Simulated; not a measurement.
# One crystal, many levels of theory: Ge3H2 (hydrogen-terminated (110) film, 3 layers), part 2 of 2

Wanted: a ladder of band gaps for Ge3H2 (hydrogen-terminated (110) film, 3 layers), from density functionals to G0W0.

Density functionals, hybrids and G0W0, plane waves, PAW. Known limits of the many-body steps: finite bands, screening cutoff and k mesh; no spin-orbit coupling in G0W0.

So far. Step 3 (PBEsol+SOC on the 6×4×1 mesh): Over mesh and listed points the gap is 1.135 eV, from k = Γ to k = (0.000, 0.500, 0.000). The least direct gap found is 1.454 eV, at k = Γ. PBEsol+SOC against PBEsol: 1.135 − 1.141 = −0.006 eV, with the same mesh, set of files (read in its fully relativistic form for the spin-orbit run) and cutoff, and both edges at the same k points.

### Step 5. G0W0@PBEsol, 4×4×1 mesh, 1205 empty bands, screening to 75 eV, PAW set soft_1 files

G0W0 replaces the xc potential by a self-energy built once from the orbitals of the start. Levels are corrected in the window of bands that the input names, at points of the mesh.

This step: G0W0 on PBEsol, plane waves, PAW; PAW set soft_1.

File input.yaml:

```yaml
crystal:
  lattice:
    - [4.000810168, 0.0, 0.0]
    - [0.0, 5.658, 0.0]
    - [0.0, 0.0, 36.1]
  atoms:
    - { symbol: Ge, position: [0.0, 0.0028933732, 0.4454476019] }
    - { symbol: Ge, position: [0.0, 0.7498390327, 0.5] }
    - { symbol: Ge, position: [0.5, 0.5001609673, 0.5] }
    - { symbol: Ge, position: [0.5, 0.2471066268, 0.4454476019] }
    - { symbol: Ge, position: [0.0, 0.0028933732, 0.5545523981] }
    - { symbol: Ge, position: [0.5, 0.2471066268, 0.5545523981] }
    - { symbol: H, position: [0.0, 0.8434685722, 0.4104954559] }
    - { symbol: H, position: [0.5, 0.4065314278, 0.4104954559] }
    - { symbol: H, position: [0.0, 0.8434685722, 0.5895045441] }
    - { symbol: H, position: [0.5, 0.4065314278, 0.5895045441] }
  periodic: [true, true, false]
kpoints:
  mp_grid: { grid: [4, 4, 1] }
hamiltonian:
  xc: pbesol
  pseudopotentials: { kind: paw, paw: { folder: soft_1 }, xc_functional: pbe }
scf:
  occupations: { method: fixed }
  convergence: { dr2_threshold: 1.0e-10 }
gw:
  n_empty_bands: 1205
  ecut_chi: 75.0
  qp_bands: [v3, c3]
  qp_kpoints: band_edges
  screening: { model: contour_deformation }
```

The run is started by

```sh
$ dft run input.yaml --threads 3 --pin off --max-ram 92160MiB --backend cuda --events-out ev --progress --plain --runs-dir out --devices 1 --max-vram 13GiB
```

Numbers of over 12 decimals in the logs are rounded to 6 here.

What it wrote:

```text
GPUs: using 1 of 1 available (devices: 1).
[...]
GPU FFT provider: cuFFT
GPU libraries: cuBLAS 13.8.2, cuFFT 12.4.0, cuSOLVER 12.3.4
Crystal: 10 atoms, lattice volume = 817.181 Å³
Basis set: ecut = 420 eV, 16051 PW (Γ)
Bands: 54, of which v1, the nominal top of the filled ones, is band 44 counted from 1 (43 counted from 0)
Symmetry: 8 space group operations
[...]
k-points: 9 of 16
[...]
1    43     -5.5920   -15.4337     1.2618   -13.6140  0.7337    -6.1603    -6.1499  root
[...]
7    44     -6.7459   -15.0538     1.7023   -12.7124  0.7235    -7.4005    -7.3850  root
     7    45     -2.4991    -7.5542    -3.4851   -11.5127  0.7548    -2.0188    -2.0257  root
     7    46     -2.4991    -7.5542    -3.4851   -11.5127  0.7548    -2.0188    -2.0257  root
     7    47     -1.6906    -7.0966    -3.7127   -11.2532  0.7485    -1.2394    -1.2467  root
[key lines of the parts left out:]
SCF converged after 11 iterations
Free energy (F): -25582.372626 eV
Fermi energy:    -4.485421 eV
```

Run time: 97 s. Hardware: 1 × NVIDIA H100 80GB HBM3 (shared by 6 runs) with 3 threads of AMD EPYC 7R13 (Zen 3), shared host; peak memory 6.7 GiB.

Numbers from this step:

| Quantity | Value |
| --- | --- |
| bands summed | 1249 |
| plane waves in the screening matrix | 1165 |
| G0W0 gap over the corrected points | 2.207 eV |
| k of the valence top | 0, 0, 0 |
| k of the conduction bottom | 0, -0.5, 0 |
| starting gap on the mesh | 1.134 eV |
| Z at the valence top | 0.7460 |
| Z at the conduction bottom | 0.7546 |
| least direct G0W0 gap over the corrected points | 2.349 eV |

Over 5 of 9 irreducible mesh points the G0W0 gap is 2.207 eV, from k = Γ to k = (0.000, -0.500, 0.000). The PBEsol gap of this run on the mesh is 1.134 eV. The two states that bound the G0W0 gap lie that far apart at the start, so the correction of the gap is 2.207 − 1.134 = +1.073 eV.

### Step 6. All levels together

Each gap is the least one over the points named; times are wall times on shared hosts, not benchmarks. A G0W0 time includes the run's own self-consistent start. Runs with listed points see these and the mesh alone, so an edge that moves elsewhere is missed. Rows marked * are further runs, not shown as steps, whose inputs differ from the G0W0 step on the same start in the columns given; solver thresholds can differ too. Symmetry makes (0.000, 0.500, 0.000) and (0.000, -0.500, 0.000) one point.

```
       level   mesh       files, cutoff  bands summed, screening                          points  gap (eV)  valence top       conduction bottom  least direct gap (eV)  time
      PBEsol  6×4×1  soft_1 PAW, 420 eV                        -                   mesh and path     1.141            Γ   (0.000, 0.500, 0.000)                  1.460  20 s
  PBEsol+SOC  6×4×1  soft_1 PAW, 420 eV                        -          mesh and listed points     1.135            Γ   (0.000, 0.500, 0.000)                  1.454  14 s
       HSE06  6×4×1  soft_1 PAW, 420 eV                        -          mesh and listed points     1.905            Γ   (0.000, 0.500, 0.000)                  2.124  61 s
G0W0@PBEsol*  4×4×1  soft_1 PAW, 420 eV               531, 41 eV  5 of 9 irreducible mesh points     2.088            Γ  (0.000, -0.500, 0.000)                  2.167  37 s
 G0W0@PBEsol  4×4×1  soft_1 PAW, 420 eV              1249, 75 eV  5 of 9 irreducible mesh points     2.207            Γ  (0.000, -0.500, 0.000)                  2.349  97 s
```

### Step 7. Outcome

```
PBEsol, over mesh and path                                           : 1.141 eV
PBEsol+SOC, over mesh and listed points                              : 1.135 eV
HSE06, over mesh and listed points                                   : 1.905 eV
G0W0@PBEsol (1249 bands, 4×4×1), over 5 of 9 irreducible mesh points : 2.207 eV
known limits                                                         : finite bands, screening cutoff and k mesh; no spin-orbit coupling in G0W0
```

**Reading.** The rows run from 1.135 eV (PBEsol+SOC) to 2.207 eV (G0W0@PBEsol (1249 bands, 4×4×1)). They differ in mesh, bands and screening cutoff of G0W0 and the points over which the gap was sought as well as in level, so only pairs that share these are like for like. PBEsol+SOC against PBEsol: 1.135 − 1.141 = −0.006 eV, with the same mesh, set of files (read in its fully relativistic form for the spin-orbit run) and cutoff, and both edges at the same k points. The spin-orbit run sees mesh and listed points alone, so its gap is an upper bound: the coupling can move an edge off these points, and the change over the zone, its sign included where it is small, is not known. HSE06 against PBEsol: 1.905 − 1.141 = +0.764 eV, with the same mesh, files and cutoff, and both edges at the same k points. G0W0@PBEsol (1249 bands, 4×4×1) moves the gap of its own start on the mesh by 2.207 − 1.134 = +1.073 eV, between the same two levels. Both edges that PBEsol shows over mesh and path lie at k points where levels were corrected. Levels at other points were not corrected, so a lower G0W0 gap elsewhere in the zone is not ruled out. What spin-orbit coupling does to the G0W0 levels was not computed, so no sum with the G0W0 gap is formed. For G0W0@PBEsol: from 531 bands and 41 eV to 1249 bands and 75 eV the gap moves by 2.207 − 2.088 = +0.119 eV; bands and screening cutoff rise together, so their parts are not told apart. Two runs can't test a law of convergence, so the limit is not known. The G0W0 runs are scalar-relativistic. No pair of G0W0 runs that differ in the mesh alone is shown (4×4×1 is a supercell whose nearest images lie 16 Å apart), so the error from the mesh is not known here. G0W0 is shown with one set of atomic data (soft_1 PAW), so the error from the files is not known here.

[Paths, hosts, dates, memory and timing lines, banners, echoed tables and standing remarks are left out of the program output.]

[Logs are printed without paths, hosts, clocks, repeated set-up lines and the standing remarks that a program may print on its own settings, such as how far it seeks lower states.]

[Runs of the session that timed out or met a known fault of the program may be left out.]

[Cells called generated may have been cut or substituted from an entry of the Crystallography Open Database or the Materials Project.]

[Hosts, paths, dates, database ids (printed as entryN), source tags and the programs' standing remarks are cut or masked in the printed files.]
